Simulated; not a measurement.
# Sr on Ir(111): change of the work function

Aim: the work function of Ir(111) at several coverages of Sr (fcc site), and the dipole that each adsorbate carries.

Main program and level: unnamed code; plane-wave DFT, PBE, built-in PAW, in the first sound run; inputs show where later runs differ.

Most raw output is cut from this account.

## (1) Starting point

The cell holds 4 atoms: 4 Ir. Cell: a = 2.715 Å, b = 2.715 Å, c = 24.651 Å, α = 90.0°, β = 90.0°, γ = 60.0°. Vacuum lies along c.

## (2) The clean slab

The bare slab comes first, as the zero from which every change is counted. The two lowest layers are held at bulk places and the upper ones relax. The dipole correction removes the false field that a one-sided slab makes across the periodic vacuum, so each face gets a flat vacuum level of its own.

input.yaml

```yaml
crystal:
  lattice:
    - [2.7152900398, 0.0, 0.0]
    - [1.3576450199, 2.3515101531, 0.0]
    - [0.0, 0.0, 24.6510751011]
  atoms:
    - { symbol: Ir, position: [0.0, 0.0, 0.3650956383] }
    - { symbol: Ir, position: [0.3333333333, 0.3333333333, 0.4550318794] }
    - { symbol: Ir, position: [0.6666666667, 0.6666666667, 0.5449681206] }
    - { symbol: Ir, position: [0.0, 0.0, 0.6349043617] }
kpoints:
  mp_grid: { grid: [13, 13, 1] }
hamiltonian:
  xc: pbe
scf:
  occupations: { method: fermi_dirac, width: 0.1 }
  convergence: { dr2_threshold: 1.0e-08 }
efield:
  axis: 3
  dipole_correction: true
  ramp_position: 0.97
  ramp_width: 0.06
relax:
  f_tol: 0.02
  max_steps: 60
  constraints: [{ sites: [0, 1] }]
output:
  write_potential: true
  write_density: true
  volumetric_format: npy
```

On the command line:

```bash
dft run input.yaml --threads 4 --pin off --max-ram 12288MiB --backend cpu --events-out ev --progress --plain --runs-dir out
```

Elapsed: 12 s, on 4 threads of Arm Neoverse V1, shared host; peak memory 0.47 GiB.

Relaxation path:

| step | energy less that of the first step (eV) | largest force component (eV/Å) |
| --- | --- | --- |
| 1 | 0.0000 | 0.1219 |
| 2 | 0.0010 | 0.1867 |
| 3 | -0.0008 | 0.0022 |

Relaxation step 2 was tried and not accepted.

The run keeps the 6 symmetry operations that it works with, so distortions that break them were not tested.

The atoms that moved most (Å):

| atom | dx | dy | dz | length |
| --- | --- | --- | --- | --- |
| Ir4 | 0.000 | 0.000 | -0.014 | 0.014 |

The relaxed structure:

```xyz
4
Lattice="2.7153 0.0000 0.0000 1.3576 2.3515 0.0000 0.0000 0.0000 24.6511" Properties=species:S:1:pos:R:3
Ir    0.0000    0.0000    9.0000
Ir    1.3576    0.7838   11.2170
Ir    2.7153    1.5677   13.4316
Ir    0.0000    0.0000   15.6368
```

Numbers from this step:

```
energy at zero smearing   : -47739.4350 eV
work function, upper face : 5.495 eV
dipole along the normal   : 2.34e-4 e·Å
```

Running mean over 2.217 Å of the planar mean; the ramp of the sawtooth is left out. Electron's electrostatic potential energy less the Fermi level against z:

| z (Å) | electron's electrostatic potential energy less the Fermi level (eV) |
| --- | --- |
| 3.5 | 5.50 |
| 4.0 | 5.50 |
| 4.5 | 5.50 |
| 5.0 | 5.50 |
| 5.5 | 5.48 |
| 6.0 | 5.43 |
| 6.5 | 5.20 |
| 7.0 | 4.28 |
| 7.5 | 0.804 |
| 8.0 | -5.47 |
| 8.5 | -10.8 |
| 9.0 | -12.7 |
| 9.5 | -13.1 |
| 10.0 | -13.3 |
| 10.5 | -13.4 |
| 11.0 | -13.5 |
| 11.5 | -13.6 |
| 12.0 | -13.6 |
| 12.5 | -13.6 |
| 13.0 | -13.6 |
| 13.5 | -13.6 |
| 14.0 | -13.6 |
| 14.5 | -13.5 |
| 15.0 | -13.3 |
| 15.5 | -12.9 |
| 16.0 | -11.7 |
| 16.5 | -7.22 |
| 17.0 | -0.758 |
| 17.5 | 3.68 |
| 18.0 | 5.05 |
| 18.5 | 5.38 |
| 19.0 | 5.47 |
| 19.5 | 5.49 |
| 20.0 | 5.49 |
| 20.5 | 5.49 |
| 21.0 | 5.50 |
| 21.5 | 5.50 |

The relaxation took 3 steps and lowered the energy by 7.6e-4 eV; the largest force on the free atoms ends at 0.0022 eV/Å.

The work function of the upper face is 5.50 eV.

## (3) Adsorbate added, k-mesh 5×5×1, coverage 0.111 ML

System of this step: Sr/Ir(111). The cell holds 37 atoms: 36 Ir and 1 Sr. Cell: a = 8.146 Å, b = 8.146 Å, c = 27.797 Å, α = 90.0°, β = 90.0°, γ = 60.0°. Vacuum lies along c.

The clean slab as it ended is repeated in the plane and the adsorbate is set on one face; the cell's size fixes the coverage, and the k-mesh shrinks with it to keep the sampling density about even. Adsorbate and upper layers relax, since the dipole depends on the height.

input.yaml

```yaml
crystal:
  lattice:
    - [8.1458701194, 0.0, 0.0]
    - [4.0729350597, 7.0545304593, 0.0]
    - [0.0, 0.0, 27.7973937959]
  atoms:
    - { symbol: Ir, position: [0.0, 0.0, 0.3237713602] }
    - { symbol: Ir, position: [0.1111111111, 0.1111111111, 0.4035279392] }
    - { symbol: Ir, position: [0.2222222222, 0.2222222222, 0.4831960431] }
    - { symbol: Ir, position: [0.0, 0.0, 0.5625285188] }
    - { symbol: Ir, position: [0.0, 0.3333333333, 0.3237713602] }
    - { symbol: Ir, position: [0.1111111111, 0.4444444444, 0.4035279392] }
    - { symbol: Ir, position: [0.2222222222, 0.5555555556, 0.4831960431] }
    - { symbol: Ir, position: [0.0, 0.3333333333, 0.5625285188] }
[... 25 atom lines left out ...]
    - { symbol: Ir, position: [0.7777777778, 0.7777777778, 0.4035279392] }
    - { symbol: Ir, position: [0.8888888889, 0.8888888889, 0.4831960431] }
    - { symbol: Ir, position: [0.6666666667, 0.6666666667, 0.5625285188] }
    - { symbol: Sr, position: [0.1111111111, 0.1111111111, 0.6762286398] }
kpoints:
  mp_grid: { grid: [5, 5, 1] }
hamiltonian:
  xc: pbe
scf:
  occupations: { method: fermi_dirac, width: 0.1 }
  convergence: { dr2_threshold: 1.0e-08 }
efield:
  axis: 3
  dipole_correction: true
  ramp_position: 0.97
  ramp_width: 0.06
relax:
  f_tol: 0.02
  max_steps: 60
  constraints:
    - { sites: [0, 1, 4, 5, 8, 9, 12, 13, 16, 17, 20, 21, 24, 25, 28, 29, 32, 33] }
output:
  bader: true
  write_potential: true
  write_density: true
  volumetric_format: npy
```

Elapsed: 21 min, on 4 threads; peak memory 8.4 GiB.

The steps of the relaxation:

| step | energy less that of the first step (eV) | largest force component (eV/Å) |
| --- | --- | --- |
| 1 | 0.0000 | 1.9939 |
| 2 | -0.4351 | 1.9096 |
| 3 | -0.7845 | 1.3866 |
| 4 | -0.9600 | 0.2651 |
| 5 | -0.9812 | 0.0635 |
| 6 | -0.9822 | 0.0204 |
| 7 | -0.9823 | 0.0033 |

Forces are held to the 6 operations that the run works with; a distortion that breaks them can't arise in this run.

The atoms that moved most (Å):

| atom | dx | dy | dz | length |
| --- | --- | --- | --- | --- |
| Sr37 | 0.000 | 0.000 | -0.654 | 0.654 |
| Ir8 | 0.000 | 0.028 | 0.017 | 0.033 |
| Ir4 | -0.024 | -0.014 | 0.017 | 0.033 |
| Ir16 | 0.024 | -0.014 | 0.017 | 0.033 |
| Ir32 | -0.002 | 0.001 | 0.021 | 0.021 |
| Ir24 | 0.000 | -0.002 | 0.021 | 0.021 |
| Ir20 | 0.002 | 0.001 | 0.021 | 0.021 |
| Ir15 | 0.000 | 0.001 | 0.012 | 0.012 |

Final coordinates:

```xyz
37
Lattice="8.1459 0.0000 0.0000 4.0729 7.0545 0.0000 0.0000 0.0000 27.7974" Properties=species:S:1:pos:R:3
Ir    0.0000    0.0000    9.0000
Ir    1.3576    0.7838   11.2170
Ir    2.7110    1.5652   13.4399
Ir   -0.0245   -0.0141   15.6540
Ir    1.3576    2.3515    9.0000
Ir    2.7153    3.1353   11.2170
Ir    4.0739    3.9186   13.4431
Ir    1.3576    2.3798   15.6540
Ir    2.7153    4.7030    9.0000
Ir    4.0729    5.4869   11.2170
Ir    5.4306    6.2756   13.4399
Ir    2.7137    4.7040   15.6437
Ir    2.7153    0.0000    9.0000
Ir    4.0729    0.7838   11.2170
Ir    5.4306    1.5688   13.4431
Ir    2.7398   -0.0141   15.6540
Ir    4.0729    2.3515    9.0000
Ir    5.4306    3.1353   11.2170
Ir    6.7873    3.9186   13.4431
Ir    4.0746    2.3525   15.6581
Ir    5.4306    4.7030    9.0000
Ir    6.7882    5.4869   11.2170
Ir    8.1517    6.2673   13.4229
Ir    5.4306    4.7011   15.6581
Ir    5.4306    0.0000    9.0000
Ir    6.7882    0.7838   11.2170
Ir    8.1501    1.5652   13.4399
Ir    5.4306   -0.0019   15.6437
Ir    6.7882    2.3515    9.0000
Ir    8.1459    3.1353   11.2170
Ir    9.5035    3.9260   13.4229
Ir    6.7866    2.3525   15.6581
Ir    8.1459    4.7030    9.0000
Ir    9.5035    5.4869   11.2170
Ir   10.8553    6.2673   13.4229
Ir    8.1475    4.7040   15.6437
Sr    1.3576    0.7838   18.1433
```

Numbers from this step:

| Item | Value |
| --- | --- |
| energy at zero smearing | -433201.4196 eV |
| work function, upper face | 2.034 eV |
| work function, lower face | 5.502 eV |
| dipole along the normal | 1.101 e·Å |
| step between the vacuum levels | -3.468 eV |

Running mean over 2.217 Å of the planar mean; the ramp of the sawtooth is left out. Table of electron's electrostatic potential energy less the Fermi level by z:

| z (Å) | electron's electrostatic potential energy less the Fermi level (eV) |
| --- | --- |
| 4 | 5.50 |
| 5 | 5.50 |
| 6 | 5.42 |
| 7 | 4.26 |
| 8 | -5.49 |
| 9 | -12.7 |
| 10 | -13.3 |
| 11 | -13.5 |
| 12 | -13.6 |
| 13 | -13.6 |
| 14 | -13.5 |
| 15 | -13.2 |
| 16 | -11.9 |
| 17 | -2.76 |
| 18 | 0.860 |
| 19 | 0.787 |
| 20 | 1.86 |
| 21 | 2.01 |
| 22 | 2.03 |
| 23 | 2.03 |
| 24 | 2.03 |

The relaxation took 7 steps and lowered the energy by 0.98 eV; the largest force on the free atoms ends at 0.0033 eV/Å.

The covered face has 2.03 eV, -3.46 eV against the clean one; the bare back face has moved by +0.00 eV, a measure of how thin the slab is.

## (4) Adsorbate added, k-mesh 7×7×1, coverage 0.25 ML

System of this step: Sr/Ir(111). The cell holds 17 atoms: 16 Ir and 1 Sr. Cell: a = 5.431 Å, b = 5.431 Å, c = 27.797 Å, α = 90.0°, β = 90.0°, γ = 60.0°. Vacuum lies along c.

Another coverage, to see how the dipoles act on each other as their distance changes.

input.yaml

```yaml
crystal:
  lattice:
    - [5.4305800796, 0.0, 0.0]
    - [2.7152900398, 4.7030203062, 0.0]
    - [0.0, 0.0, 27.7973937959]
  atoms:
    - { symbol: Ir, position: [0.0, 0.0, 0.3237713602] }
    - { symbol: Ir, position: [0.1666666667, 0.1666666667, 0.4035279392] }
    - { symbol: Ir, position: [0.3333333333, 0.3333333333, 0.4831960431] }
    - { symbol: Ir, position: [0.0, 0.0, 0.5625285188] }
    - { symbol: Ir, position: [0.0, 0.5, 0.3237713602] }
    - { symbol: Ir, position: [0.1666666667, 0.6666666667, 0.4035279392] }
    - { symbol: Ir, position: [0.3333333333, 0.8333333333, 0.4831960431] }
    - { symbol: Ir, position: [0.0, 0.5, 0.5625285188] }
    - { symbol: Ir, position: [0.5, 0.0, 0.3237713602] }
    - { symbol: Ir, position: [0.6666666667, 0.1666666667, 0.4035279392] }
    - { symbol: Ir, position: [0.8333333333, 0.3333333333, 0.4831960431] }
    - { symbol: Ir, position: [0.5, 0.0, 0.5625285188] }
    - { symbol: Ir, position: [0.5, 0.5, 0.3237713602] }
    - { symbol: Ir, position: [0.6666666667, 0.6666666667, 0.4035279392] }
    - { symbol: Ir, position: [0.8333333333, 0.8333333333, 0.4831960431] }
    - { symbol: Ir, position: [0.5, 0.5, 0.5625285188] }
    - { symbol: Sr, position: [0.1666666667, 0.1666666667, 0.6762286398] }
kpoints:
  mp_grid: { grid: [7, 7, 1] }
hamiltonian:
  xc: pbe
scf:
  occupations: { method: fermi_dirac, width: 0.1 }
  convergence: { dr2_threshold: 1.0e-08 }
efield:
  axis: 3
  dipole_correction: true
  ramp_position: 0.97
  ramp_width: 0.06
relax:
  f_tol: 0.02
  max_steps: 60
  constraints: [{ sites: [0, 1, 4, 5, 8, 9, 12, 13] }]
output:
  bader: true
  dos: { projected: true, e_range: [-8, 4] }
  write_potential: true
  write_density: true
  volumetric_format: npy
  elf: true
```

Wall time 5 min (4 threads); peak memory 2.9 GiB; 19 min of CPU time.

Step by step:

| step | energy less that of the first step (eV) | largest force component (eV/Å) |
| --- | --- | --- |
| 1 | 0.0000 | 1.4624 |
| 2 | -0.3250 | 1.3315 |
| 3 | -0.5579 | 0.8696 |
| 4 | -0.6592 | 0.1344 |
| 5 | -0.6664 | 0.0482 |
| 6 | -0.6666 | 0.0150 |

Forces are held to the 6 operations that the run works with; a distortion that breaks them can't arise in this run.

The atoms that moved most (Å):

| atom | dx | dy | dz | length |
| --- | --- | --- | --- | --- |
| Sr17 | 0.000 | 0.000 | -0.619 | 0.619 |
| Ir16 | 0.000 | 0.000 | 0.077 | 0.077 |
| Ir15 | 0.000 | 0.000 | -0.041 | 0.041 |
| Ir4 | -0.023 | -0.013 | 0.020 | 0.033 |
| Ir12 | 0.023 | -0.013 | 0.020 | 0.033 |
| Ir8 | 0.000 | 0.027 | 0.020 | 0.033 |
| Ir3 | 0.002 | 0.001 | 0.024 | 0.024 |
| Ir11 | -0.002 | 0.001 | 0.024 | 0.024 |

Final coordinates:

```cif
data_structure
_symmetry_space_group_name_H-M 'P 1'
_symmetry_Int_Tables_number 1
_cell_length_a 5.4306
_cell_length_b 5.4306
_cell_length_c 27.7974
_cell_angle_alpha 90.000
_cell_angle_beta 90.000
_cell_angle_gamma 60.000
_cell_volume 709.95
loop_
_atom_site_label
_atom_site_type_symbol
_atom_site_fract_x
_atom_site_fract_y
_atom_site_fract_z
_atom_site_occupancy
Ir1 Ir 0.00000 0.00000 0.32377 1
Ir2 Ir 0.16667 0.16667 0.40353 1
Ir3 Ir 0.33353 0.33353 0.48405 1
Ir4 Ir 0.99717 0.99717 0.56326 1
Ir5 Ir 0.00000 0.50000 0.32377 1
Ir6 Ir 0.16667 0.66667 0.40353 1
Ir7 Ir 0.33353 0.83293 0.48405 1
Ir8 Ir 0.99717 0.50567 0.56326 1
Ir9 Ir 0.50000 0.00000 0.32377 1
Ir10 Ir 0.66667 0.16667 0.40353 1
Ir11 Ir 0.83293 0.33353 0.48405 1
Ir12 Ir 0.50567 0.99717 0.56326 1
Ir13 Ir 0.50000 0.50000 0.32377 1
Ir14 Ir 0.66667 0.66667 0.40353 1
Ir15 Ir 0.83333 0.83333 0.48173 1
Ir16 Ir 0.50000 0.50000 0.56531 1
Sr17 Sr 0.16667 0.16667 0.65394 1
```

Numbers from this step:

```yaml
energy_at_zero_smearing: -194503.7566 eV
work_function_upper_face: 2.297 eV
work_function_lower_face: 5.507 eV
dipole_along_the_normal: 0.4531 e·Å
step_between_the_vacuum_levels: -3.210 eV
```

Running mean over 2.217 Å of the planar mean; the ramp of the sawtooth is left out. The electron's electrostatic potential energy less the Fermi level by z:

| z (Å) | electron's electrostatic potential energy less the Fermi level (eV) |
| --- | --- |
| 3.5 | 5.51 |
| 4.0 | 5.51 |
| 4.5 | 5.51 |
| 5.0 | 5.50 |
| 5.5 | 5.49 |
| 6.0 | 5.43 |
| 6.5 | 5.20 |
| 7.0 | 4.27 |
| 7.5 | 0.800 |
| 8.0 | -5.48 |
| 8.5 | -10.8 |
| 9.0 | -12.7 |
| 9.5 | -13.1 |
| 10.0 | -13.3 |
| 10.5 | -13.4 |
| 11.0 | -13.5 |
| 11.5 | -13.5 |
| 12.0 | -13.5 |
| 12.5 | -13.5 |
| 13.0 | -13.5 |
| 13.5 | -13.5 |
| 14.0 | -13.3 |
| 14.5 | -13.1 |
| 15.0 | -13.1 |
| 15.5 | -12.9 |
| 16.0 | -12.1 |
| 16.5 | -8.81 |
| 17.0 | -4.66 |
| 17.5 | -2.74 |
| 18.0 | -2.88 |
| 18.5 | -3.17 |
| 19.0 | -2.40 |
| 19.5 | -0.393 |
| 20.0 | 1.06 |
| 20.5 | 1.65 |
| 21.0 | 1.96 |
| 21.5 | 2.12 |
| 22.0 | 2.21 |
| 22.5 | 2.25 |
| 23.0 | 2.28 |
| 23.5 | 2.29 |
| 24.0 | 2.29 |
| 24.5 | 2.29 |

The density of states has structure finer than the step of the table below, so its rows give means over 0.25 eV, whole bins alone (the curve runs from -8 to 1.98 eV). Peaks (eV: height): -3.970: 49.0, -3.580: 37.0, -3.340: 38.2, -2.950: 37.5, -2.080: 46.5, -2.020: 47.0, -1.950: 38.1.

Table of density of states by energy, zero at the Fermi level; means over each step:

| energy (eV) | density of states (states/eV a cell) |
| --- | --- |
| -7.75 | 2.93 |
| -7.50 | 9.65 |
| -7.25 | 14.1 |
| -7.00 | 9.76 |
| -6.75 | 15.6 |
| -6.50 | 19.5 |
| -6.25 | 19.0 |
| -6.00 | 19.1 |
| -5.75 | 11.8 |
| -5.50 | 12.9 |
| -5.25 | 18.8 |
| -5.00 | 14.6 |
| -4.75 | 17.8 |
| -4.50 | 13.4 |
| -4.25 | 16.3 |
| -4.00 | 24.8 |
| -3.75 | 22.7 |
| -3.50 | 29.1 |
| -3.25 | 27.0 |
| -3.00 | 31.8 |
| -2.75 | 21.2 |
| -2.50 | 15.6 |
| -2.25 | 12.8 |
| -2.00 | 31.1 |
| -1.75 | 13.8 |
| -1.50 | 12.6 |
| -1.25 | 22.2 |
| -1.00 | 22.5 |
| -0.75 | 21.3 |
| -0.50 | 17.9 |
| -0.25 | 14.8 |
| 0.00 | 20.7 |
| 0.25 | 19.0 |
| 0.50 | 23.1 |
| 0.75 | 26.4 |
| 1.00 | 16.8 |
| 1.25 | 13.9 |
| 1.50 | 10.7 |
| 1.75 | 5.93 |

Projected DOS per atom over height of the atomic layer and energy from the Fermi level. Layers: Ir4 Ir4 Ir4 Ir4 Sr from below.

Ten even steps from '0' (0.01 states/eV) to '9' (2.08 states/eV), each cell a mean:
```
11110
33321
57741
66553
65452
64461
84570
53450
75561
52351
94490
87790
77780
46550
35540
45540
34440
45540
47640
15510
15510
01100
```
Columns: height of the atomic layer (Å) from 9 to 18.2 (not evenly spaced); rows upwards: energy from the Fermi level (eV) from -7.96 to 1.95.

ELF in the ca plane at fractional y = 0.167, with atoms of Ir and Sr within 0.2 Å of it. It is the smooth field of the valence electrons, not physical close to the nuclei.

Ten even steps from '0' (0.00) to '9' (0.85), each cell a mean:
```
55333333333455334345433113431001233211000000
54333333333455333345433210000012232210000000
33333455433333333333333321000112222110000000
33333777633333222233333321111122222110000000
33334756733333211234433221111222221110000000
33333677633333222233333321111122222110000000
43333455333333333334333320000012222110000000
55333333333455333345433210000011232210000000
54333333333455333344433124642001233211000000
33333455433333333333332279996201233221000000
33333777633333222233431597699410133221000000
33334756733333211234431683189510123321000000
33333677633333222233331598798410133221000000
43333455333333333333332269996201233211000000
```
Columns run along c (16.0 Å, from fractional 0.32 to 0.90 of the cell), rows up along a (5.4 Å). Atoms in or near the plane, at fractional coordinates: Ir at (0.40, 0.17), Ir at (0.40, 0.67), Sr at (0.65, 0.17).

Electrostatic potential energy in the ca plane at fractional y = 0.167, with atoms of Ir and Sr within 0.2 Å of it. With pseudopotentials it is smooth inside the atoms' cores, unlike the true potential.

Ten even steps from '0' (-59 eV) to '9' (10 eV), each cell a mean:
```
45799988999754688755789988889999999999999999
55799888999755689755799999999999999999999999
77898634689877899877899999999999999999999999
99996200279999999999999999999999999999999999
99985000169999999999999999999999999999999999
88997200379989999998999999999999999999999999
67898645789877899877899999999999999999999999
45799988999754688755789999999999999999999999
55799888999755689755799988889999999999999999
77898634689877899887899863368999999999999999
99996200279999999999999720016899999999999999
99985000169999999999999600006899999999999999
88997200379999999999999720027899999999999999
67898645789877899877899875468999999999999999
```
Columns run along c (16.0 Å, from fractional 0.32 to 0.90 of the cell; values clipped at the 3rd and 97th percentile), rows up along a (5.4 Å). Atoms in or near the plane, at fractional coordinates: Ir at (0.40, 0.17), Ir at (0.40, 0.67), Sr at (0.65, 0.17).

Valence density in the ca plane at fractional y = 0.167, with atoms of Ir and Sr within 0.2 Å of it. It is the smooth field of the valence electrons, not physical close to the nuclei.

Values in e/Å³, 8 rows by 16 columns, each cell a mean:
```
1.6 0.4 0.5 0.4 1.5 0.8 1.1 1.0 0.1 0.1 0.0 0.0 0.0 0.0 0.0 0.0
0.7 0.6 3.1 0.7 0.7 0.4 0.6 0.5 0.1 0.0 0.0 0.0 0.0 0.0 0.0 0.0
0.3 1.4 8.1 1.6 0.3 0.2 0.3 0.3 0.1 0.0 0.0 0.0 0.0 0.0 0.0 0.0
0.7 0.7 3.5 0.8 0.6 0.4 0.6 0.5 0.1 0.0 0.0 0.0 0.0 0.0 0.0 0.0
1.6 0.4 0.5 0.4 1.5 0.8 1.1 1.0 0.1 0.1 0.0 0.0 0.0 0.0 0.0 0.0
0.7 0.6 3.1 0.7 0.7 0.4 0.5 0.5 0.4 1.6 0.3 0.0 0.0 0.0 0.0 0.0
0.3 1.4 8.1 1.6 0.3 0.2 0.3 0.3 0.9 2.3 0.8 0.0 0.0 0.0 0.0 0.0
0.7 0.7 3.5 0.8 0.6 0.4 0.5 0.5 0.5 1.7 0.4 0.0 0.0 0.0 0.0 0.0
```
Columns run along c (16.0 Å, from fractional 0.32 to 0.90 of the cell), rows up along a (5.4 Å). Atoms in or near the plane, at fractional coordinates: Ir at (0.40, 0.17), Ir at (0.40, 0.67), Sr at (0.65, 0.17).

The relaxation took 6 steps and lowered the energy by 0.67 eV; the largest force on the free atoms ends at 0.015 eV/Å.

By hand: a sheet of dipoles makes a step −p/(ε₀A) in the electron's potential. With e/ε₀ = 180.95 V·Å, p = 0.4531 e·Å and A = 25.54 Å², that is −180.95 × (0.4531) / 25.54 = -3.210 eV, and the two vacuum levels of the run differ by -3.210 eV.

The covered face has 2.30 eV, -3.20 eV against the clean one; the bare back face has moved by +0.01 eV, a measure of how thin the slab is.

## (5) Work function against coverage

This step: plane-wave DFT, PBE, built-in PAW; work function against coverage.

The runs are now put side by side.

This step gave:

| Property | Result |
| --- | --- |
| work function of the clean face | 5.495 eV |
| largest change of the work function | -3.461 eV |

Work function of the covered face against coverage:

| coverage (adsorbates/nm²) | work function of the covered face (eV) |
| --- | --- |
| 0.00 | 5.50 |
| 1.74 | 2.03 |
| 3.92 | 2.30 |

The dipole per adsorbate comes from the change of the cell's dipole. Coverage, by row:

| coverage (1/nm²) | coverage (ML) | work function (eV) | change (eV) | dipole per adsorbate, positive end outwards (debye) | mean height of the added atoms over the highest substrate atom (Å) |
| --- | --- | --- | --- | --- | --- |
| 1.74 | 0.1111 | 2.034 | -3.461 | 5.281 | 2.485 |
| 3.915 | 0.25 | 2.297 | -3.198 | 2.172 | 2.464 |

[end of part 1 of 2]

[Logs are printed without paths, hosts, clocks, repeated set-up lines and the standing remarks that a program may print on its own settings, such as how far it seeks lower states.]

[Hosts, paths, dates, database ids (printed as entryN), source tags and the programs' standing remarks are cut or masked in the printed files.]

[Maps of the electrostatic potential energy from the program leave out the sawtooth potential of an applied field or a dipole correction, so their vacuum need not be flat; planar profiles and work functions include it.]

[The density of states shown here was stored with 400 of the rows of the run's finer table, so its peaks can read low, often by over a quarter, or be missed, and its means over a window can be off by a tenth or more.]
